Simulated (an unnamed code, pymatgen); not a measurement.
## Simulating diffraction from Mg2ScGeP

Wanted: positions, intensities and indices of the lines of Mg2ScGeP. A made-up structure: cell and coordinates come from a PBE relaxation of a made-up starting structure.

Library: pymatgen 2026.9.24; kinematic powder X-ray diffraction, neutral independent atoms without anomalous dispersion, Lorentz-polarisation factor of an unpolarised beam without monochromator. For the neutron runs: kinematic powder neutron diffraction, constant wavelength, bound coherent scattering lengths of natural elements, Lorentz factor 1/(sin² θ cos θ), nuclear scattering alone.

## Run 1: Cu Kα1 X-rays, λ = 1.54056 Å

File sample.cif:

```cif
data_sample
_cell_length_a 4.04029
_cell_length_b 4.04029
_cell_length_c 11.81261
_cell_angle_alpha 90.0000
_cell_angle_beta 90.0000
_cell_angle_gamma 90.0000
_space_group_name_H-M_alt 'I4mm'
_space_group_IT_number 107
loop_
_space_group_symop_operation_xyz
  'x,y,z'
  '-y,x,z'
  '-x,-y,z'
  'y,-x,z'
  '-x,y,z'
  'y,x,z'
  'x,-y,z'
  '-y,-x,z'
  'x+1/2,y+1/2,z+1/2'
  '-y+1/2,x+1/2,z+1/2'
  '-x+1/2,-y+1/2,z+1/2'
  'y+1/2,-x+1/2,z+1/2'
  '-x+1/2,y+1/2,z+1/2'
  'y+1/2,x+1/2,z+1/2'
  'x+1/2,-y+1/2,z+1/2'
  '-y+1/2,-x+1/2,z+1/2'
loop_
_atom_site_label
_atom_site_type_symbol
_atom_site_fract_x
_atom_site_fract_y
_atom_site_fract_z
_atom_site_occupancy
  Ge1 Ge 0.000000 0.000000 0.40031 1
  Sc1 Sc 0.500000 0.500000 0.49618 1
  P1 P 0.500000 0.500000 0.10699 1
  Mg1 Mg 0.500000 0.000000 0.24831 1
```

Contents of run.py:

```python
from pymatgen.analysis.diffraction.xrd import XRDCalculator
from pymatgen.core import Structure

s = Structure.from_file("sample.cif")
print(s.composition.formula, "|", len(s), "sites | density %.3f g/cm^3" % s.density)
calc = XRDCalculator(wavelength="CuKa1", debye_waller_factors={"Ge": 0.77, "Sc": 0.79, "P": 0.99, "Mg": 0.74})
pat = calc.get_pattern(s, two_theta_range=(5, 60))
print("2theta      d       I   hkl x multiplicity")
for tt, d, i, hkls in zip(pat.x, pat.d_hkls, pat.y, pat.hkls):
    if i >= 0.1:
        print("%7.3f %7.4f %7.2f  " % (tt, d, i) + " ".join("(" + " ".join(map(str, h["hkl"])) + ")x%d" % h["multiplicity"] for h in hkls))
```

```console
$ python run.py
```

```text
Mg4 Sc2 Ge2 P2 | 10 sites | density 3.396 g/cm^3
2theta      d       I   hkl x multiplicity
 14.987  5.9063   25.13  (0 0 2)x2
 23.249  3.8229   35.10  (1 0 1)x8
 30.239  2.9532    3.06  (0 0 4)x2
 31.283  2.8569   37.10  (1 1 0)x4
 31.705  2.8199   59.44  (1 0 3)x8
 34.856  2.5718  100.00  (1 1 2)x8
 44.066  2.0533   27.99  (1 1 4)x8
 44.381  2.0394   58.32  (1 0 5)x8
 44.828  2.0201   51.84  (2 0 0)x4
 46.065  1.9688    4.84  (0 0 6)x2
 47.530  1.9114    5.31  (2 0 2)x8
 51.096  1.7861    7.95  (2 1 1)x16
 55.030  1.6674    2.04  (2 0 4)x8
 55.945  1.6422   19.92  (2 1 3)x16
 56.739  1.6211    0.38  (1 1 6)x8
 59.296  1.5572    7.12  (1 0 7)x8
```

Run time: 1.6 s on 4 threads of Arm Neoverse V1 (shared host), peak memory 0.18 GiB.

16 lines are printed; the strongest is 112 at 34.86° (d = 2.572 Å).

## Run 2: neutrons of λ = 1.622 Å

Contents of run.py:

```python
from pymatgen.analysis.diffraction.neutron import NDCalculator
from pymatgen.core import Lattice, Structure

s = Structure.from_spacegroup(
    "I4mm", Lattice.tetragonal(4.04029, 11.81261),
    ["Ge", "Sc", "P", "Mg"],
    [[0, 0, 0.40031],
     [0.5, 0.5, 0.49618],
     [0.5, 0.5, 0.10699],
     [0.5, 0, 0.24831]], tol=1e-3)
print(s.composition.formula, "|", len(s), "sites | density %.3f g/cm^3" % s.density)
calc = NDCalculator(wavelength=1.622)
pat = calc.get_pattern(s, two_theta_range=(10, 70))
from math import pi
print("  2theta        Q        d        I  hkl")
for tt, d, i, hkls in zip(pat.x, pat.d_hkls, pat.y, pat.hkls):
    if i >= 1:
        print(f"{tt:8.3f} {2 * pi / d:8.4f} {d:8.4f} {i:8.2f}  " + " ".join("(" + " ".join(map(str, h["hkl"])) + ")x%d" % h["multiplicity"] for h in hkls))
```

```console
$ python run.py
```

```text
Mg4 Sc2 Ge2 P2 | 10 sites | density 3.396 g/cm^3
  2theta        Q        d        I  hkl
  15.785   1.0638   5.9063     6.47  (0 0 2)x2
  24.496   1.6436   3.8229     1.30  (1 0 1)x8
  31.879   2.1276   2.9532     7.01  (0 0 4)x2
  32.983   2.1993   2.8569    18.52  (1 1 0)x4
  33.429   2.2282   2.8199    47.91  (1 0 3)x8
  36.762   2.4431   2.5718   100.00  (1 1 2)x8
  46.528   3.0600   2.0533     9.53  (1 1 4)x8
  46.864   3.0808   2.0394    57.64  (1 0 5)x8
  47.339   3.1103   2.0201    58.06  (2 0 0)x4
  48.653   3.1914   1.9688     1.50  (0 0 6)x2
  50.211   3.2872   1.9114     2.97  (2 0 2)x8
  58.208   3.7684   1.6674     9.84  (2 0 4)x8
  59.187   3.8260   1.6422    35.80  (2 1 3)x16
  60.036   3.8758   1.6211    10.28  (1 1 6)x8
  62.775   4.0351   1.5572    13.47  (1 0 7)x8
  66.630   4.2552   1.4766    10.34  (0 0 8)x2
  68.814   4.3778   1.4352    63.49  (2 1 5)x16
  69.186   4.3986   1.4285    32.30  (2 2 0)x4
```

It took 1.5 s on 4 threads of Arm Neoverse V1 (shared host), peak memory 0.18 GiB.

18 lines are printed; the strongest is 112 at 36.76° (d = 2.572 Å).

**Reading.** The cell of run 1 is tetragonal, I4mm. All indices obey h+k+l=2n, so the lattice is body-centred (I). The space group sets no further condition on zones or rows. Absences alone leave I4, I-4, I4/m, I422, I4mm, I-4m2, I-42m and I4/mmm; intensities must choose among them.

[Logs are printed without paths, hosts, clocks, repeated set-up lines and the standing remarks that a program may print on its own settings, such as how far it seeks lower states.]

[A formula made up here can match a known compound.]
